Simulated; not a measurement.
# Simulated STM of Fe monolayer on Ir(111), started ferromagnetic, part 2 of 3

Wanted: filled- and empty-state images of Fe monolayer on Ir(111), started ferromagnetic.

Plane-wave DFT, PBE, built-in PAW (the session's first sound run).

So far, work function, upper face (eV): step 2 (relaxing the slab) 4.64.

## 3. Band densities for the images

This step: plane-wave DFT, PBE, built-in PAW; Tersoff-Hamann images.

In the Tersoff-Hamann model the current follows the density of the states between the Fermi level and the bias, at the tip's place. That density is a faint tail, so the mesh is dense, empty bands are added and converged tightly, and narrow windows give the spectrum.

File input.yaml:

```yaml
crystal:
  lattice:
    - [5.4305800795, 0.0, 0.0]
    - [1.3576450199, 2.3515101531, 0.0]
    - [0.0, 0.0, 25.783192793]
  atoms:
    - { symbol: Ir, position: [0.33333333, 0.66666667, 0.3296721267] }
    - { symbol: Ir, position: [0.83333333, 0.66666667, 0.3296721267] }
    - { symbol: Ir, position: [0.0, 0.0, 0.4156593452] }
    - { symbol: Ir, position: [0.5, 0.0, 0.4156593452] }
    - { symbol: Ir, position: [0.1666666685, 0.3333333315, 0.5017276179] }
    - { symbol: Ir, position: [0.6666666685, 0.3333333315, 0.5017276179] }
    - { symbol: Ir, position: [0.3333333376, 0.6666666624, 0.5899559911] }
    - { symbol: Ir, position: [0.8333333376, 0.6666666624, 0.5899559911] }
    - { symbol: Fe, position: [5.4e-09, -5.4e-09, 0.6709014369], spin: 3.0 }
    - { symbol: Fe, position: [0.5000000054, -5.4e-09, 0.6709014369], spin: 3.0 }
magnetization:
  spin_polarized: true
kpoints:
  mp_grid: { grid: [12, 24, 1] }
hamiltonian:
  xc: pbe
scf:
  occupations: { method: fermi_dirac, width: 0.05 }
  convergence: { dr2_threshold: 1.0e-09 }
  n_extra_bands: 22
efield:
  axis: 3
  dipole_correction: true
  ramp_position: 0.97
  ramp_width: 0.06
output:
  band_densities:
    - { e_range: [-0.2, 0] }
    - { e_range: [-0.7, 0] }
    - { e_range: [-1.5, 0] }
    - { e_range: [0, 0.2] }
    - { e_range: [0, 0.7] }
    - { e_range: [0, 1.5] }
    - { e_range: [-2.0, -1.8] }
    - { e_range: [-1.8, -1.6] }
    - { e_range: [-1.6, -1.4] }
    - { e_range: [-1.4, -1.2] }
    - { e_range: [-1.2, -1.0] }
    - { e_range: [-1.0, -0.8] }
    - { e_range: [-0.8, -0.6] }
    - { e_range: [-0.6, -0.4] }
    - { e_range: [-0.4, -0.2] }
    - { e_range: [0.2, 0.4] }
    - { e_range: [0.4, 0.6] }
    - { e_range: [0.6, 0.8] }
    - { e_range: [0.8, 1.0] }
    - { e_range: [1.0, 1.2] }
    - { e_range: [1.2, 1.4] }
    - { e_range: [1.4, 1.6] }
    - { e_range: [1.6, 1.8] }
    - { e_range: [1.8, 2.0] }
  band_residual_tolerance: 0.0001
  dos: { projected: true, e_range: [-5, 4] }
  write_potential: true
  write_density: true
  volumetric_format: npy
```

Command:

```
> dft run input.yaml --threads 4 --pin off --max-ram 6144MiB --backend cpu --events-out ev --progress --plain --runs-dir out
```

Numbers of over 12 decimals in the logs are rounded to 6 here.

Log:

```text
[...]
Crystal: 10 atoms, lattice volume = 329.253 Å³
Basis set: ecut = 420 eV, 6437 PW (Γ)
Bands: 106, of which v1, the nominal top of the filled ones, is band 84 counted from 1 (83 counted from 0)
Symmetry: 4 space group operations
k-points: 85 of 288 (time reversal used)
[...]
Starting moments: Σ|m| = 6 μB on 2 of 10 sites
[...]
SCF iter   1: F=—  HF=-104440.061455 eV  |F-HF|=—  |Δ(HF+E_count)|=         —  Δρ=2.27e-2 (↑1.72e-2 ↓2.27e-2)  dr2=1.13e1  dr2_m=3.76e-1  M=6.246 μB ∫|m|=6.540 μB  β_m=1.00  ethr=3.10e-3  p=-0.000 e·Å  D=-1.22e-6 V/Å  ΔV_dip=0.00 eV  dr2_dipole=1.17e0  V_vac-E_F(+/−)=6.65/6.65 eV  ⟨swp⟩=7.8  Hψ=78754  notcnv=0  defer=272
[...]
SCF iter  18: F=-104439.628417 eV  HF=-104439.628417 eV  |F-HF|=7.28e-11  |Δ(HF+E_count)|=  1.75e-10  Δρ=7.31e-8 (↑5.19e-8 ↓7.31e-8)  dr2=1.97e-10  dr2_m=3.81e-12  M=5.581 μB ∫|m|=6.370 μB  ethr=1.00e-12  p=0.063 e·Å  D=3.49e-2 V/Å  ΔV_dip=-0.90 eV  dr2_dipole=8.83e-11  V_vac-E_F(+/−)=4.59/5.49 eV  ⟨swp⟩=14.6  Hψ=65593  notcnv=0
SCF 1 converged in 18 iterations: F = -104439.628417 eV  dr2 = 1.97e-10
[...]
solved again in the potential of the output density, not every published eigenvalue holds within its bar: in spin ↑, 728 eigenvalues moved, the lowest at band 8; the one that moved furthest (k=68, band 9), published at -81.234 eV, moved by -0.00013 eV, against a bar of 0.00012 eV; in spin ↓, 728 eigenvalues moved, the lowest at band 8; the one that moved furthest (k=68, band 9), published at -78.031 eV, moved by -0.0 [...]
[...]
NSCF: frozen V_eff on 33 k-points
efield: sawtooth ramp at fractional position 0.9700 (kept from the solve that this one continues, or follows in the run), width 0.0600; the density the first Hamiltonian is built on has a dipole p = 0.063 e·Å; the dipole correction subtracts the counter field D = 3.49e-2 V/Å, which shifts the + side's vacuum level by -0.90 eV against the − side's; the planar-averaged density in the ramp window peaks in size at 1.5e-5 e/Å³
SCF converged after 18 iterations
Magnetization: 5.5806 μB (86.7903 up, 81.2097 down)
Absolute magnetization: 6.3748 μB (∫|ρ↑−ρ↓|, with the PAW one-centre terms)
[...]
Per-site moments (μB) at R_I (Å): [(0.011861, 1.120057), (0.011861, 1.120057), (-0.00857803, 1.120057), (-0.00857803, 1.120057), (-0.092362, 1.120057), (-0.092362, 1.120057), (0.058537, 1.076720), (0.058537, 1.076720), (2.798859, 1.076720), (2.798859, 1.076720)]
Free energy (F): -104439.628417 eV
[...]
Internal energy: -104439.535960 eV  (E = F + TS)
E sigma→0 (E₀):  -104439.582189 eV
Entropy (-TS):   -0.092458 eV (-9.246 meV/atom)
Fermi energy:    7.239205 eV
Dipole field:    D = 0.034869 V/Å  (p = 0.063447 e·Å, saw-weighted, corrected)
Work function:   Φ+ = 4.5867 eV   Φ− = 5.4857 eV
[...]
--- Band table (eV; the first three rows and the last of 170) ---
  k-point 0 ↑: bands = [... 80 lower, 6.4766, 6.4766, 6.4850, 6.6751, 6.8074, 7.2839, 7.2839, 7.2843, ... 18 higher]
  k-point 1 ↑: bands = [... 80 lower, 6.4202, 6.4942, 6.5491, 6.5710, 6.7469, 6.9966, 7.1320, 7.2856, ... 18 higher]
  k-point 2 ↑: bands = [... 80 lower, 6.1160, 6.4034, 6.4532, 6.5199, 6.6037, 6.7121, 7.0086, 7.2902, ... 18 higher]
  k-point 84 ↓: bands = [... 80 lower, 7.4997, 7.4997, 8.0325, 8.0325, 8.3601, 8.3601, 8.5981, 8.5981, ... 18 higher]
--- Band densities, each state counted as filled ---
  window                                       electrons  max residual (eV)  cut levels
  e_range: [-0.2, 0]                 0.819444 + 1.520833             3.1e-6           0
  e_range: [-0.7, 0]                 3.583333 + 4.961806             3.1e-6           0
  e_range: [-1.5, 0]                 8.902778 + 9.611111             3.1e-6           0
  e_range: [0, 0.2]                  1.291667 + 1.472222             8.3e-6           0
  e_range: [0, 0.7]                  4.020833 + 4.885417             3.5e-5           0
  e_range: [0, 1.5]                 7.329861 + 10.878472             4.3e-5           0
  e_range: [-2, -1.8]                1.333333 + 1.375000             2.5e-6           0
  e_range: [-1.8, -1.6]              2.020833 + 1.045139             2.5e-6           0
  e_range: [-1.6, -1.4]              1.152778 + 1.020833             2.7e-6           0
  e_range: [-1.4, -1.2]              1.555556 + 0.899306             2.6e-6           0
  e_range: [-1.2, -1]                1.361111 + 1.611111             2.7e-6           0
  e_range: [-1, -0.8]                1.281250 + 1.052083             2.5e-6           0
  e_range: [-0.8, -0.6]              1.434028 + 1.107639             2.4e-6           0
  e_range: [-0.6, -0.4]              1.201389 + 1.270833             2.8e-6           0
  e_range: [-0.4, -0.2]              0.770833 + 1.649306             2.8e-6           0
  e_range: [0.2, 0.4]                0.881944 + 1.479167             9.8e-6           0
  e_range: [0.4, 0.6]                1.315972 + 1.048611             3.5e-5           0
  e_range: [0.6, 0.8]                1.350694 + 1.371528             4.3e-5           0
  e_range: [0.8, 1]                  0.875000 + 1.434028             3.2e-5           0
  e_range: [1, 1.2]                  1.052083 + 1.288194             3.5e-5           0
  e_range: [1.2, 1.4]                0.322917 + 1.833333             3.1e-5           0
  e_range: [1.4, 1.6]                0.343750 + 1.670139             3.8e-5           0
  e_range: [1.6, 1.8]                0.406250 + 0.947917             3.1e-5           0
  e_range: [1.8, 2]                  0.312500 + 0.333333             3.3e-5           0
```

Wall time 9 min (4 threads of Arm Neoverse V1, shared host); peak memory 5.3 GiB.

Numbers from this step:

| Property | Result |
| --- | --- |
| energy at zero smearing | -104439.5822 eV |
| total moment | 5.581 μB |
| work function, upper face | 4.587 eV |
| work function, lower face | 5.486 eV |
| dipole along the normal | 0.06345 e·Å |
| decay constant at -0.2 V | 1.255 Å⁻¹ |
| decay constant at -0.7 V | 1.187 Å⁻¹ |
| decay constant at -1.5 V | 1.213 Å⁻¹ |
| decay constant at +0.2 V | 1.069 Å⁻¹ |
| decay constant at +0.7 V | 1.068 Å⁻¹ |
| decay constant at +1.5 V | 1.056 Å⁻¹ |
| step between the vacuum levels | -0.8991 eV |

Tip height over the top atom over a1 and a2. Constant current at the density 4.781e-04 e/Å^3, sample bias +1.5 V.

Ten even steps from '_' (3.493 Å) to '@' (3.512 Å):
```
@@@@##++::..::--**%%@@@@##++::..::--**%%
@@@@##++--....--++##@@@@##++--....--++##
%%%%##++--....::==**%%%%##++--....::==**
######++--..__..--++######++--..__..--++
++****++--..____::==++****++--..____::==
==++++==--..____..--==++++==--..____..--
--====--::..____..::--====--::..____..::
::------::..______..::------::..______..
..::::::::....__......::::::::....__....
........................................
............::::::::............::::::::
::....__....::------::....__....::------
--::..____..::--====--::..____..::--====
==--..____..--==++++==--..____..--==++++
++==::..__..--++****++==::..__..--++****
##++--......--++**####++--......--++**##
%%**==::....--++##%%%%**==::....--++##%%
@@##++--....--++##@@@@##++--....--++##@@
@@%%**--::..::++##@@@@%%**--::..::++##@@
@@@@##==::..::==**@@@@@@##==::..::==**@@
```
Columns: a1 from 0 to 0.95; rows upwards: a2 from 0 to 0.95.

Tip height over the top atom over a1 and a2. Constant current at the density 2.544e-05 e/Å^3, sample bias -0.2 V.

Values in Å, 12 rows by 16 columns, each cell a mean:
```
3.451 3.459 3.482 3.505 3.518 3.511 3.492 3.467 3.451 3.459 3.482 3.505 3.518 3.511 3.492 3.467
3.462 3.463 3.481 3.504 3.521 3.520 3.505 3.482 3.462 3.463 3.481 3.504 3.521 3.520 3.505 3.482
3.478 3.473 3.485 3.504 3.523 3.526 3.517 3.498 3.478 3.473 3.485 3.504 3.523 3.526 3.517 3.498
3.496 3.488 3.492 3.506 3.522 3.529 3.525 3.513 3.496 3.488 3.492 3.506 3.522 3.529 3.525 3.513
3.508 3.500 3.501 3.508 3.520 3.527 3.527 3.520 3.508 3.500 3.501 3.508 3.520 3.527 3.527 3.520
3.514 3.509 3.508 3.511 3.517 3.522 3.523 3.520 3.514 3.509 3.508 3.511 3.517 3.522 3.523 3.520
3.512 3.513 3.513 3.513 3.513 3.513 3.512 3.512 3.512 3.513 3.513 3.513 3.513 3.513 3.512 3.512
3.504 3.509 3.513 3.514 3.509 3.504 3.499 3.499 3.504 3.509 3.513 3.514 3.509 3.504 3.499 3.499
3.490 3.501 3.510 3.514 3.507 3.496 3.486 3.483 3.490 3.501 3.510 3.514 3.507 3.496 3.486 3.483
3.471 3.487 3.503 3.512 3.507 3.493 3.476 3.466 3.471 3.487 3.503 3.512 3.507 3.493 3.476 3.466
3.457 3.474 3.495 3.510 3.510 3.495 3.474 3.457 3.457 3.474 3.495 3.510 3.510 3.495 3.474 3.457
3.449 3.464 3.487 3.507 3.514 3.501 3.479 3.457 3.449 3.464 3.487 3.507 3.514 3.501 3.479 3.457
```
Columns: a1 from 0 to 0.95; rows upwards: a2 from 0 to 0.95.

Tip height over the top atom over a1 and a2. Constant current at the density 2.564e-05 e/Å^3, sample bias -0.2 V, tip polarisation 0.4 along the up spin.

Values in Å, 12 rows by 16 columns, each cell a mean:
```
3.476 3.480 3.491 3.503 3.509 3.506 3.496 3.484 3.476 3.480 3.491 3.503 3.509 3.506 3.496 3.484
3.482 3.482 3.491 3.502 3.511 3.511 3.503 3.491 3.482 3.482 3.491 3.502 3.511 3.511 3.503 3.491
3.489 3.487 3.492 3.502 3.513 3.514 3.509 3.500 3.489 3.487 3.492 3.502 3.513 3.514 3.509 3.500
3.498 3.494 3.496 3.503 3.512 3.516 3.514 3.507 3.498 3.494 3.496 3.503 3.512 3.516 3.514 3.507
3.504 3.500 3.500 3.504 3.511 3.515 3.515 3.511 3.504 3.500 3.500 3.504 3.511 3.515 3.515 3.511
3.507 3.504 3.503 3.505 3.509 3.512 3.513 3.511 3.507 3.504 3.503 3.505 3.509 3.512 3.513 3.511
3.506 3.506 3.506 3.506 3.507 3.507 3.506 3.506 3.506 3.506 3.506 3.506 3.507 3.507 3.506 3.506
3.502 3.505 3.506 3.506 3.505 3.502 3.500 3.500 3.502 3.505 3.506 3.506 3.505 3.502 3.500 3.500
3.495 3.500 3.505 3.506 3.503 3.498 3.493 3.492 3.495 3.500 3.505 3.506 3.503 3.498 3.493 3.492
3.486 3.493 3.501 3.506 3.503 3.496 3.488 3.483 3.486 3.493 3.501 3.506 3.503 3.496 3.488 3.483
3.479 3.487 3.497 3.505 3.505 3.497 3.487 3.479 3.479 3.487 3.497 3.505 3.505 3.497 3.487 3.479
3.476 3.482 3.494 3.504 3.507 3.501 3.489 3.479 3.476 3.482 3.494 3.504 3.507 3.501 3.489 3.479
```
Columns: a1 from 0 to 0.95; rows upwards: a2 from 0 to 0.95.

Tip height over the top atom over a1 and a2. Constant current at the density 1.921e-04 e/Å^3, sample bias -1.5 V.

Ten even steps from '_' (3.488 Å) to '@' (3.506 Å):
```
____::++##%%%%**--..____::++##%%%%**--..
____::++##%%%%##++::____::++##%%%%##++::
....::==##%%@@%%**--....::==##%%@@%%**--
::::::++##%%@@%%##++::::::++##%%@@%%##++
==----++##%%@@@@%%**==----++##%%@@@@%%**
++++++++##%%@@@@%%##++++++++##%%@@@@%%##
##******##%%@@@@@@%%##******##%%@@@@@@%%
%%######%%%%@@@@@@%%%%######%%%%@@@@@@%%
%%%%%%%%%%%%@@@@@@%%%%%%%%%%%%%%@@@@@@%%
%%%%%%%%%%%%%%%%%%%%%%%%%%%%%%%%%%%%%%%%
%%@@@@@@@@%%%%%%%%%%%%@@@@@@@@%%%%%%%%%%
%%%%@@@@@@%%%%######%%%%@@@@@@%%%%######
##%%@@@@@@%%##******##%%@@@@@@%%##******
++##%%@@@@%%##++++++++##%%@@@@%%##++++++
==**%%@@@@%%##++----==**%%@@@@%%##++----
::++##%%@@%%##++::::::++##%%@@%%##++::::
..--**%%@@%%##==::....--**%%@@%%##==::..
__::++##%%%%##++::____::++##%%%%##++::__
__..--**%%%%##++::____..--**%%%%##++::__
____::++%%%%%%++::______::++%%%%%%++::__
```
Columns: a1 from 0 to 0.95; rows upwards: a2 from 0 to 0.95.

The density is 2.1e-4 e/Å³ all over the map of a1 and a2.

Table of local density of states 4 A over the top atom by energy, zero at the Fermi level; values in e/(Å³ eV):

```csv
energy (eV),mean over the cell,over the first top atom,over the second top atom,over Fe (atom 9),over Ir (atom 7)
-1.90,1.0e-5,1.0e-5,1.0e-5,1.0e-5,1.0e-5
-1.70,1.3e-5,1.3e-5,1.3e-5,1.3e-5,1.3e-5
-1.50,1.2e-5,1.2e-5,1.2e-5,1.2e-5,1.2e-5
-1.30,1.7e-5,1.8e-5,1.8e-5,1.8e-5,1.7e-5
-1.10,3.7e-5,3.6e-5,3.6e-5,3.6e-5,3.7e-5
-0.90,4.2e-5,4.2e-5,4.2e-5,4.2e-5,4.2e-5
-0.70,4.5e-5,4.5e-5,4.5e-5,4.5e-5,4.5e-5
-0.50,3.1e-5,3.1e-5,3.1e-5,3.1e-5,3.1e-5
-0.30,7.3e-5,7.1e-5,7.1e-5,7.1e-5,7.4e-5
-0.10,3.6e-5,3.4e-5,3.4e-5,3.4e-5,3.8e-5
0.10,2.3e-4,2.3e-4,2.3e-4,2.3e-4,2.4e-4
0.30,1.2e-4,1.2e-4,1.2e-4,1.2e-4,1.2e-4
0.50,7.0e-5,7.1e-5,7.1e-5,7.1e-5,7.0e-5
0.70,4.9e-5,5.0e-5,5.0e-5,5.0e-5,4.9e-5
0.90,1.0e-4,1.1e-4,1.1e-4,1.1e-4,1.0e-4
1.10,1.0e-4,1.1e-4,1.1e-4,1.1e-4,1.0e-4
1.30,9.0e-5,9.4e-5,9.4e-5,9.4e-5,8.8e-5
1.50,9.7e-5,1.0e-4,1.0e-4,1.0e-4,9.5e-5
1.70,1.7e-4,1.7e-4,1.7e-4,1.7e-4,1.6e-4
1.90,1.4e-4,1.4e-4,1.4e-4,1.4e-4,1.4e-4
```

The spin polarisation of the vacuum states at 4 A by energy, zero at the Fermi level:

```csv
energy (eV),mean over the cell,over the first top atom,over the second top atom,over Fe (atom 9),over Ir (atom 7)
-1.90,0.489,0.496,0.496,0.496,0.487
-1.70,0.0726,0.0976,0.0976,0.0976,0.0525
-1.50,0.302,0.319,0.319,0.319,0.298
-1.30,0.314,0.339,0.339,0.339,0.304
-1.10,-0.372,-0.337,-0.337,-0.337,-0.386
-0.90,0.599,0.629,0.629,0.629,0.588
-0.70,0.509,0.535,0.535,0.535,0.502
-0.50,0.413,0.456,0.456,0.456,0.399
-0.30,0.560,0.608,0.608,0.608,0.531
-0.10,0.120,0.231,0.231,0.231,0.0557
0.10,-0.760,-0.757,-0.757,-0.757,-0.763
0.30,-0.455,-0.451,-0.451,-0.451,-0.459
0.50,0.313,0.315,0.315,0.315,0.313
0.70,-0.256,-0.254,-0.254,-0.254,-0.254
0.90,0.0707,0.0641,0.0641,0.0641,0.0763
1.10,0.0136,0.00259,0.00259,0.00259,0.0232
1.30,0.241,0.196,0.196,0.196,0.263
1.50,0.0497,0.0171,0.0171,0.0171,0.0664
1.70,0.0794,0.0661,0.0661,0.0661,0.0842
1.90,0.293,0.297,0.297,0.297,0.290
```

States from -0.7 to 0 eV. Planar mean of the window's density against height over the top atom:

```csv
height over the top atom (Å),planar mean of the window's density (e/Å³)
1.50,0.0106
1.75,0.00616
2.00,0.00350
2.25,0.00197
2.50,0.00110
2.75,6.2e-4
3.00,3.4e-4
3.25,1.9e-4
3.50,1.1e-4
3.75,5.9e-5
4.00,3.3e-5
4.25,1.8e-5
4.50,9.9e-6
4.75,5.4e-6
5.00,3.0e-6
5.25,1.6e-6
5.50,9.0e-7
5.75,4.9e-7
6.00,2.7e-7
6.25,1.5e-7
6.50,8.1e-8
6.75,4.5e-8
```

Projected DOS per atom over height of the atomic layer and energy from the Fermi level. Layers: Ir2 Ir2 Ir2 Ir2 Fe2 from below.

Ten even steps from '_' (0.16 states/eV) to '@' (2.74 states/eV), each cell a mean:
```
__________
__________
__________
__________
________..
______..==
....::--%%
--====::==
======::::
==----::++
==::::::##
==--::==++
++----==**
==::----**
==::--::++
==::::--@@
**::----%%
##++++==--
++++====..
====++++::
::--====..
------==..
```
Columns: height of the atomic layer (Å) from 8.5 to 17.3; rows upwards: energy from the Fermi level (eV) from -4.97 to 3.92.

Spin density in the ca plane at fractional y = 0.000, with atoms of Ir and Fe within 0.2 Å of it.

Ten even steps from '0' (0.0 e/Å³) to '9' (5.5 e/Å³), each cell a mean:
```
00000000000000000000000046200000000000000000
00000000000000000000000000000000000000000000
00000000000000000000000000000000000000000000
00000000000000000000000000000000000000000000
00000000000000000000000000000000000000000000
00000000000000000000000012100000000000000000
00000000000000000000000169400000000000000000
00000000000000000000000046200000000000000000
00000000000000000000000000000000000000000000
00000000000000000000000000000000000000000000
00000000000000000000000000000000000000000000
00000000000000000000000000000000000000000000
00000000000000000000000012100000000000000000
00000000000000000000000169400000000000000000
```
Columns run along c (16.0 Å, from fractional 0.32 to 0.94 of the cell), rows up along a (5.4 Å). Atoms in or near the plane, at fractional coordinates: Ir at (0.42, 0.00), Ir at (0.42, 0.50), Fe at (0.67, 0.00), Fe at (0.67, 0.50).

Band density in the ca plane at fractional y = 0.000, with atoms of Ir and Fe within 0.2 Å of it.

Ten steps, logarithmic in the rise over the least value, from '0' (0.00 Å⁻³) to '9' (0.57 Å⁻³), each cell a mean:
```
10002444420001000000001489631000000000000000
22101233320112110012211245431100000000000000
33210111100233210123321123321100000000000000
33210011000233210123321112321100000000000000
22210122210122210123211133431100000000000000
11101344420011100011111367631000000000000000
00002344420000000000001489621000000000000000
10002444420001000000001489631000000000000000
22101233320112110012211245431100000000000000
33210111100233210123321123321100000000000000
33210011000233210123321112321100000000000000
22210122210122210123211133431100000000000000
11101344420011100011111367631000000000000000
00002344420000000000001489621000000000000000
```
Columns run along c (16.0 Å, from fractional 0.32 to 0.94 of the cell), rows up along a (5.4 Å). Atoms in or near the plane, at fractional coordinates: Ir at (0.42, 0.00), Ir at (0.42, 0.50), Fe at (0.67, 0.00), Fe at (0.67, 0.50).

(Continued in part 3 of 3.)

[Logs are printed without paths, hosts, clocks, repeated set-up lines and the standing remarks that a program may print on its own settings, such as how far it seeks lower states.]

[Hosts, paths, dates, database ids (printed as entryN), source tags and the programs' standing remarks are cut or masked in the printed files.]
